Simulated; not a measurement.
**Lattice dynamics of SbW (built on the sites of a database entry of MoP)**

The structure is hexagonal, space group P-6m2 (No. 187). Conventional cell: a = 3.513 Å, b = 3.513 Å, c = 3.627 Å, α = 90.00°, β = 90.00°, γ = 120.00°. Nearest to W lie 6 Sb at 2.72 Å. Nearest to Sb lie 6 W at 2.72 Å. Farther neighbours are not listed.

```xyz
2
Lattice="3.5131 0.0000 0.0000 -1.7566 3.0425 0.0000 0.0000 0.0000 3.6266" Properties=species:S:1:pos:R:3 pbc="T T T"
W     0.0000    0.0000    0.0000
Sb    0.0000    2.0283    1.8133
```

| Quantity | Value |
| --- | --- |
| method | DFT PBEsol, scalar-relativistic, plane waves, PAW |
| program | unnamed code |
| settings of one run | cutoff 420 eV, 12×12×10 k-mesh, 3×3×2 q-mesh, Methfessel-Paxton occupations, smearing width 0.15 eV |
| cost | 2 runs, 5.4 min in all on 4 threads of Arm Neoverse V1, shared host (the runs of this entry) |
| notes | The structure was built from a prototype and need not be the compound’s stable phase. The program’s warnings: eigensolver not converged. With no gap, or one that is small against the smearing, the frequencies hang on the k mesh and the smearing, most of all near Kohn anomalies. The phonon runs are without spin polarisation, although the cell has an odd electron count. Spin-orbit coupling is left out, which can matter for the heavy elements here. A phonon run warned that its eigensolver left some bands unconverged in a pass. The starting cell was built on a prototype and not taken from a measurement, so the phase need not exist. The q mesh stands for a supercell only 7.3 Å across, so branches between the solved wavevectors are rough. These are harmonic frequencies at zero temperature: anharmonic shifts, linewidths and thermal expansion are left out. |
| space group (within 0.01 Å) | P-6m2 |
| volume per atom | 19.4 Å³ |
| electronic character | no gap on this mesh |
| highest optical mode at the zone centre (no LO-TO term) | 230 cm⁻¹ |
| lowest optical zone-centre mode | 208 cm⁻¹ |
| lowest mode on the q mesh (acoustic modes at Γ apart) | 43.8 cm⁻¹ |
| highest frequency on the path or at a solved wavevector | 230 cm⁻¹ |
| zero-point energy per atom | 27.5 meV |
| heat capacity at 300 K | 23.8 J/(mol atoms K) |
| vibrational entropy at 300 K | 36.8 J/(mol atoms K) |
| Debye temperature (second moment) | 297 K |
| imaginary modes on the 3×3×2 q mesh | none |

The structure is a minimum as far as tested: no mode is imaginary at the 6 irreducible wavevectors of the 3×3×2 mesh, and the softest away from the acoustic zeros lies at 44 cm⁻¹. The optical modes at Γ span 208 to 230 cm⁻¹.

[Logs are printed without paths, hosts, clocks, repeated set-up lines and the standing remarks that a program may print on its own settings, such as how far it seeks lower states.]

[Hosts, paths, dates, database ids (printed as entryN), source tags and the programs' standing remarks are cut or masked in the printed files.]
